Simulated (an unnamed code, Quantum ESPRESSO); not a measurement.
# silicene, 3×3 cell, one Si replaced by C: simulated STM images, part 3 of 5

Wanted: constant-height and constant-current maps of silicene, 3×3 cell, one Si replaced by C.

Quantum ESPRESSO 7.5; plane-wave DFT, PBE, GBRV ultrasoft pseudopotentials; geometry and cross-check by the unnamed code with PAW datasets.

So far. Step 2 (Geometry from the unnamed code): The relaxation lowers the energy by 129 meV an atom. Step 4 (Electrostatic potential): A straight line through the vacuum has a slope of 4 meV/Å; the tail of the density may enter that fit.

## 5. Non-self-consistent run on a denser mesh

An energy window needs more k-points and empty bands than the ground state, and tightly converged tails in the vacuum.

nscf.in

```
&control
  prefix = 'nscf'
  outdir = './out'
  pseudo_dir = './pseudo'
  calculation = 'nscf'
/
&system
  ibrav = 0
  nat = 18
  ntyp = 2
  ecutwfc = 40
  ecutrho = 200
  occupations = 'smearing'
  smearing = 'gaussian'
  degauss = 0.01
  nbnd = 52
/
&electrons
  conv_thr = 1e-09
  mixing_beta = 0.4
  electron_maxstep = 120
  mixing_mode = 'local-TF'
  diago_full_acc = .true.
/
ATOMIC_SPECIES
  Si  28.0850  si_pbe_v1.uspp.F.UPF
  C   12.0110  c_pbe_v1.2.uspp.F.UPF
CELL_PARAMETERS angstrom
  11.60999999997845 0.00000000000000 0.00000000000000
  -5.80499999998922 10.05455493791867 0.00000000000000
  0.00000000000000 0.00000000000000 15.45000000000000
ATOMIC_POSITIONS crystal
  Si  0.205062522729 0.128270810605 0.491555567372
  Si  0.205062522729 0.410125045458 0.491555567372
  Si  0.221806615878 0.777569974606 0.486768330742
  Si  0.555763358728 0.111526717455 0.486768330742
  Si  0.554591478564 0.443962405948 0.489282876055
  Si  0.555763358728 0.777569974606 0.486768330742
  Si  0.923208287876 0.128270810605 0.491555567372
  Si  0.889370927385 0.443962405948 0.489282876055
  Si  0.889370927385 0.778741854770 0.489282876055
  C   0.111111111111 0.222222222222 0.497890436296
  Si  0.112366443885 0.547357591551 0.511701271307
  Si  0.112366443885 0.898342185667 0.511701271307
  Si  0.434991147666 0.220966889449 0.511701271307
  Si  0.434991147666 0.547357591551 0.511701271307
  Si  0.444444444444 0.888888888889 0.514439721433
  Si  0.785975741782 0.220966889449 0.511701271307
  Si  0.777777777778 0.555555555556 0.514641891918
  Si  0.785975741782 0.898342185667 0.511701271307
K_POINTS automatic
  5 5 1 0 0 0
```

Command:

```sh
cp -r out/scf.save out/nscf.save
cp out/scf.xml out/nscf.xml
OMP_NUM_THREADS=1 mpirun -n 4 pw.x -nk 1 -in nscf.in > nscf.out
```

The log of the run:

```text
[banner, memory and clock lines left out]
Program PWSCF v.7.5 starts
[citation notice left out]

[...]
Message from routine setup:
[...]
bravais-lattice index     =            0
     lattice parameter (alat)  =      21.9397  a.u.
     unit-cell volume          =   12170.8289 (a.u.)^3
     number of atoms/cell      =           18
     number of atomic types    =            2
     number of electrons       =        72.00
     number of Kohn-Sham states=           52
     kinetic-energy cutoff     =      40.0000  Ry
     charge density cutoff     =     200.0000  Ry
     Exchange-correlation= SLA  PW   PBE  PBE
                           (   1   4   3   4   0   0   0)

[...]
PseudoPot. # 1 for Si read from file:
     ./pseudo/si_pbe_v1.uspp.F.UPF
     Pseudo is Ultrasoft + core correction, Zval =  4.0
     Generated by new atomic code, or converted to UPF format
     Using radial grid of  899 points,  6 beta functions with:
                l(1) =   0
                l(2) =   0
                l(3) =   1
                l(4) =   1
                l(5) =   2
                l(6) =   2
     Q(r) pseudized with  8 coefficients,  rinner =    0.900   0.900   0.900
                                                       0.900   0.900

     PseudoPot. # 2 for C  read from file:
     ./pseudo/c_pbe_v1.2.uspp.F.UPF
     Pseudo is Ultrasoft + core correction, Zval =  4.0
     Generated by new atomic code, or converted to UPF format
     Using radial grid of  721 points,  4 beta functions with:
                l(1) =   0
                l(2) =   0
                l(3) =   1
                l(4) =   1
     Q(r) pseudized with  8 coefficients,  rinner =    1.100   1.100   1.100

     atomic species   valence    mass     pseudopotential
     Si                4.00    28.08500     Si( 1.00)
     C                 4.00    12.01100     C ( 1.00)

      6 Sym. Ops. (no inversion) found ( 4 have fractional translation)

[...]
number of k points=     5  Gaussian smearing, width (Ry)=  0.0100
[...]
Dense  grid:   581639 G-vectors     FFT dimensions: ( 108, 108, 135)

     Smooth grid:   416073 G-vectors     FFT dimensions: (  90,  90, 120)

     The potential is recalculated from file :
     ./out/nscf.save/charge-density

     negative rho (up, down):  5.977E-03 0.000E+00
     Starting wfcs are   72 randomized atomic wfcs

     Band Structure Calculation
     Davidson diagonalization with overlap

     ethr =  1.39E-12,  avg # of iterations = 71.6

     End of band structure calculation

          k = 0.0000 0.0000 0.0000 ( 52007 PWs)   bands (ev):

   -15.1042 -13.1736 -12.3261 -12.3261 -12.2356 -12.1130 -12.1130 -10.8038
   -10.4040 -10.4040 -10.1649  -8.6182  -8.6182  -8.5307  -8.0729  -8.0729
    -8.0703  -7.0249  -7.0249  -5.7356  -5.7356  -5.7156  -4.9212  -4.8973
    -4.7614  -4.7614  -4.6159  -4.2573  -4.2384  -4.2384  -4.1242  -4.1242
    -3.8245  -3.8245  -2.7359  -2.3210  -2.3210  -2.2900  -2.0593  -1.4785
    -1.4785  -1.1413  -1.0047  -1.0047  -0.7048  -0.5853  -0.3570  -0.3570
    -0.3148  -0.3148  -0.2707   0.4083

          k = 0.0000 0.2309 0.0000 ( 51960 PWs)   bands (ev):

   -15.1027 -13.1625 -12.5530 -12.4312 -12.2194 -11.9213 -11.7604 -11.0758
   -10.7365 -10.1096  -9.8847  -9.1952  -8.7966  -8.7267  -7.9679  -7.8871
    -7.3996  -6.8798  -6.8364  -5.8856  -5.7884  -5.6850  -5.1063  -5.0042
    -4.9673  -4.8504  -4.6258  -4.5110  -4.3528  -4.2342  -4.1215  -3.9409
    -3.8764  -3.7860  -2.9750  -2.7377  -2.1059  -1.8976  -1.8619  -1.4159
    -1.1994  -1.1200  -0.8989  -0.8628  -0.7726  -0.6365  -0.5427  -0.3720
    -0.0676  -0.0047   0.2727   0.4257

[...]
the Fermi energy is    -2.3553 ev
     (compare with:    -2.3526 eV, computed in scf)

[...]
```

Read from the output:

* Fermi energy: -2.355 eV

## 6. Image for the window -1 to 0 eV

plot_num = 10 sums |ψ|² between emin and emax. In the Tersoff-Hamann picture the current is taken as proportional to this sum, best at low bias; filled states show at negative sample bias.

ildos0.in

```
&inputpp
  prefix = 'nscf'
  outdir = './out'
  filplot = 'ildos0.dat'
  plot_num = 10
  emin = -3.3553
  emax = -2.3553
/
```

Command:

```sh
OMP_NUM_THREADS=1 mpirun -n 4 pp.x -in ildos0.in > ildos0.out
```

The log of the run:

```text
[banner, memory and clock lines left out]
Program POST-PROC v.7.5 starts

          URL

     ./out/nscf.save/

     IMPORTANT: XC functional enforced from input :
     Exchange-correlation= PBE
                           (   1   4   3   4   0   0   0)
     Any further DFT definition will be discarded
     Please, verify this is what you really want

     negative rho (up, down):  5.977E-03 0.000E+00

     Calling punch_plot, plot_num =  10
     Writing data to file  ildos0.dat
     Message from routine chdens:
     namelist plot not found or invalid, exiting
```

Numbers from this step:

| Quantity | Value |
| --- | --- |
| decay constant κ of the states from -1 to 0 eV (the density falls as exp(−2κz)) | 1.390 Å⁻¹ |

Window -1 to 0 eV. Table of planar mean of the window's density by height over the top atom:

```
height over the top atom (Å)  planar mean of the window's density (e/Å³)
                        1.50                                     0.00429
                        1.70                                     0.00272
                        1.90                                     0.00167
                        2.10                                     0.00101
                        2.30                                      6.0e-4
                        2.50                                      3.6e-4
                        2.70                                      2.1e-4
                        2.90                                      1.2e-4
                        3.10                                      7.0e-5
                        3.30                                      4.0e-5
                        3.50                                      2.3e-5
                        3.70                                      1.3e-5
                        3.90                                      7.3e-6
                        4.10                                      4.2e-6
                        4.30                                      2.4e-6
                        4.50                                      1.3e-6
                        4.70                                      6.8e-7
                        4.90                                      3.3e-7
```

Density over a1 and a2. Window -1 to 0 eV about the Fermi level; constant height, 2.5 Å over the top atom.

Ten even steps from '_' (0.02 × 1e-3 e/Å³) to '@' (1.16 × 1e-3 e/Å³), each cell a mean:
```
__..::==++****++--..______..::==++****++--..______..::==++****++--::..__
..::==++****++==::........--++##%%%%##++--::......::==++******==::....__
::--++****++==--::..::::--++##%%%%%%**==--::..::::==++****++==--........
::--======----::::::::--==++******++==--::::::::----====----::..........
..::::::::::::::::::::----------------::::::::::::::::::................
______......::::::::::............::::::::::......______......::......__
______....::::::::....________....::::::::..__________..::------::::..__
____....--------::..________..::--------::..______..::--==++++++--::..__
__..::--++++++==--::......::--++++++==--....____..--++**%%%%##**==::..__
..::==++******++----::--==++******++==::......::--++##@@@@@@##++--......
::--++******++++========++******++==--::......--==**##%%%%##++--::......
::--====++++============++====----::........::--====++++==--::::........
..::::::------------------::::................::::::::::::..............
____......::::::::::......______..............__________..............__
__________......____________..::::--::::....__________..::::--::::....__
________________________..::--========--::..______....--========--::..__
__________________....::--==++****++==--::........::--++******++==--::..
..____________..::::--==++********++--::::::::::::==++********++==--::..
..________....::--====++++++++====--::::::::::::----==++++++++====--::::
________..::--========----::::::::::::::::::::::::::::----========--::..
______..::--======--::....____....::----::::....____..::----======--::..
____..::--++++++==::..________..::--====--::..______..::--==++++==--..__
```
Columns: a1 from 0 to 0.972; rows upwards: a2 from 0 to 0.972.

Density of the states in the window in the ca plane at fractional y = 0.221, with atoms of C and Si within 0.2 Å of it.

Ten steps, logarithmic in the rise over the least value, from '0' (0.00 × 1e-2 Å⁻³) to '9' (4.59 × 1e-2 Å⁻³), each cell a mean:
```
00000000000000123567743565432100000000000000
00000000000000124567753566543110000000000000
00000000000000124567753677653210000000000000
00000000000000124567863799764210000000000000
00000000000000124578878999864310000000000000
00000000000000123568867899864310000000000000
00000000000000123467753688754210000000000000
00000000000000123466643566543110000000000000
00000000000000123466643455432100000000000000
00000000000000123466643455432100000000000000
00000000000000123466643566542100000000000000
00000000000000123467753687653210000000000000
00000000000000123567866799864210000000000000
00000000000000123578879999864310000000000000
00000000000000124578873799864310000000000000
00000000000000124567763677653210000000000000
00000000000000124567753566543210000000000000
00000000000000123567753566532100000000000000
00000000000000113456633565431100000000000000
00000000000000012345654665321000000000000000
00000000000000001357997875310000000000000000
00000000000000001357998975310000000000000000
00000000000000011346665665321000000000000000
00000000000000012456533565421000000000000000
```
Columns run along c (15.4 Å), rows up along a (11.6 Å). Atoms in or near the plane, at fractional coordinates: C at (0.50, 0.11), Si at (0.51, 0.43), Si at (0.51, 0.79).

Shared out to the nearest atoms, the density of the states in the window (by size) has 98 % on Si; its largest share on one atom is 7 % (Si15), and it takes 13 of the 18 atoms to pass 80 %.

## 7. Image for the window 0 to 1 eV

ildos1.in

```
&inputpp
  prefix = 'nscf'
  outdir = './out'
  filplot = 'ildos1.dat'
  plot_num = 10
  emin = -2.3553
  emax = -1.3553
/
```

Command:

```sh
OMP_NUM_THREADS=1 mpirun -n 4 pp.x -in ildos1.in > ildos1.out
```

Read from the output:

```
corrugation, 0 to 1 eV, current set at 2.5 Å                                   : 0.9618 Å
corrugation, 0 to 1 eV, current set at 3.5 Å                                   : 0.8107 Å
decay constant κ of the states from 0 to 1 eV (the density falls as exp(−2κz)) : 1.289 Å⁻¹
```

Window 0 to 1 eV. Planar mean of the window's density against height over the top atom:

```
height over the top atom (Å)  planar mean of the window's density (e/Å³)
                        1.50                                     0.00639
                        1.70                                     0.00405
                        1.90                                     0.00251
                        2.10                                     0.00154
                        2.30                                      9.3e-4
                        2.50                                      5.6e-4
                        2.70                                      3.4e-4
                        2.90                                      2.0e-4
                        3.10                                      1.2e-4
                        3.30                                      7.3e-5
                        3.50                                      4.3e-5
                        3.70                                      2.6e-5
                        3.90                                      1.5e-5
                        4.10                                      9.2e-6
                        4.30                                      5.6e-6
                        4.50                                      3.3e-6
                        4.70                                      2.0e-6
                        4.90                                      1.2e-6
```

Density over a1 and a2. Window 0 to 1 eV about the Fermi level; constant height, 2.5 Å over the top atom.

Ten even steps from '0' (0.11 × 1e-3 e/Å³) to '9' (1.29 × 1e-3 e/Å³), each cell a mean:
```
234678764321112344443211123578875432
346898753211234566543211235789864322
357887532212345665432212346787643222
345553222222344544322222345554322222
333322112222233332222112223332222222
221111112111111121221111112222222222
111112222211111222222111112233333222
112233443222222344432211123456654321
223567664322345676543222245788864322
345788764333467887542222457999754222
357888754445678876432223468887543222
356666555555666543222223455554322222
334444544444444322222222333332222222
233333333333322222222222222222222222
222211112222223344433211112234443332
211000001122345666543211123456665432
210000011234567887542111234688875433
210000123445678875422112246788765443
210011344555666653221112345666555543
211123455444443322222222234444455543
222344554433222122222211222334455443
223456654322111123332211122345665432
```
Columns: a1 from 0 to 0.972; rows upwards: a2 from 0 to 0.972.

Tip height over the top atom over a1 and a2. Window 0 to 1 eV about the Fermi level; constant current, set by the mean density at 2.5 Å.

Ten even steps from '0' (1.86 Å) to '9' (2.79 Å), each cell a mean:
```
567899987654345677776443456889998765
678999986544467788876444568999987655
688998865445677888765445678999876555
678876655555677777655555677887655556
666655455555566665555544556665555555
444444455444444444554444444455555554
333445555543334455555433344566666554
334566776554445667765443456778887654
456788887655678888876544568999987654
578999987666789999875555789999987555
678999887778899998765556789998876555
678888887788888876555556788877655556
677777777777777655555555666665555555
566666666666655555555544444455555555
544444444445556677766543344566776665
542211123445677888876433346788888765
431000024567889999875434467899998766
531001356778899998754444578999988776
531124677788888876554455678888888776
433456777777776655555545567777778776
545677887766554445555544455667788776
556788887654433456665443345678888765
```
Columns: a1 from 0 to 0.972; rows upwards: a2 from 0 to 0.972.

Density over a1 and a2. Window 0 to 1 eV about the Fermi level; constant height, 3.5 Å over the top atom.

Ten even steps from '_' (1.13 × 1e-5 e/Å³) to '@' (8.06 × 1e-5 e/Å³), each cell a mean:
```
++++**%%@@@@%%##**====----------++==++==----------==++**%%%%@@%%##**++++
==++##%%@@%%%%**==--::--::--++++**++++==--::--::--==**%%%%%%%%##++======
==**########**----::::::--==++++**++++==::--..::--++##########++--::::::
--++++**++----::..__::..====++++++==--..::__..::----++**++++--........::
------::::::..______::::::--==----::::..______::::::------::::......::::
--::::::::______....::--::----::::::..______..::::::----::..::::::....--
--::::::::::::::::::::--------::--::::..::::::::::----------------------
::::::::----====--====----====--====----::::::----====++++******====++--
----==++**######**==++==++++########**==--------====**##%%%%##**++====--
--==**##%%%%@@##****++****##@@%%%%##**==--::::--==**##%%@@%%##**----::::
--**##%%@@@@%%##**++****%%%%@@%%%%**==::::__----++####%%%%##**==--..::::
==**##%%%%####**##****##%%%%%%**++--........::--++******++==--::........
==++**####********++######****==--::......__::--========--::........::--
++++++**++++++++++**++**++++====--::..::::::::--====----::..::..::::--==
++====------------======++++++========----------::--------============++
====--::::::::::--====++****########**==--::..::::::--==++########****++
--::::..____..::--++++####%%@@%%%%##**==::::::::::::++**##%%@@%%####**++
--::::....::::==++++####%%%%@@%%%%**==::......::::==**%%%%@@@@%%##****++
--::::::::--==++******##%%%%%%##++----________::--++**##%%%%##**##**++++
--------==++****##++****++++++----::..______..::--==++++********##****++
====++++****##******++++++==--::::::::..::::::::--==++++++******##****++
++==**######%%##**++++==------::::------::::--------++++**##%%%%####**++
```
Columns: a1 from 0 to 0.972; rows upwards: a2 from 0 to 0.972.

Tip height over the top atom over a1 and a2. Window 0 to 1 eV about the Fermi level; constant current, set by the mean density at 3.5 Å.

Ten even steps from '0' (2.98 Å) to '9' (3.72 Å), each cell a mean:
```
788999998765556677776655677899999877
678999886654567788776545678899987666
678998765445678888765444578898875445
678776533345677776643334567787653345
566654333345667665433334566665433335
555432333444555544333323445554444455
544344444555455555444344556656665565
545566676766567676665444566778887676
556788888777778888876556778999987665
578899998878899998865555689999886555
678999988988999988754446789998764445
678999998999999876533346778877543345
678888988988888654333445666655433345
788887777788877654544556666555454456
767665566666777776665544545566666777
765442445667888888876544456788888888
654100346788999998865433467899999887
643012467889999998653324568999999887
644345787999998876433334578898998887
665677888988888654333344677888998887
767888998877766544444445677778899888
778899988876555555655545567888999888
```
Columns: a1 from 0 to 0.972; rows upwards: a2 from 0 to 0.972.

(Continued in part 4 of 5.)

[Logs are printed without paths, hosts, clocks, repeated set-up lines and the standing remarks that a program may print on its own settings, such as how far it seeks lower states.]

[Hosts, paths, dates, database ids (printed as entryN), source tags and the programs' standing remarks are cut or masked in the printed files.]

[Maps of the electrostatic potential energy from the unnamed code leave out the sawtooth potential of an applied field or a dipole correction, so their vacuum need not be flat; planar profiles and work functions include it.]
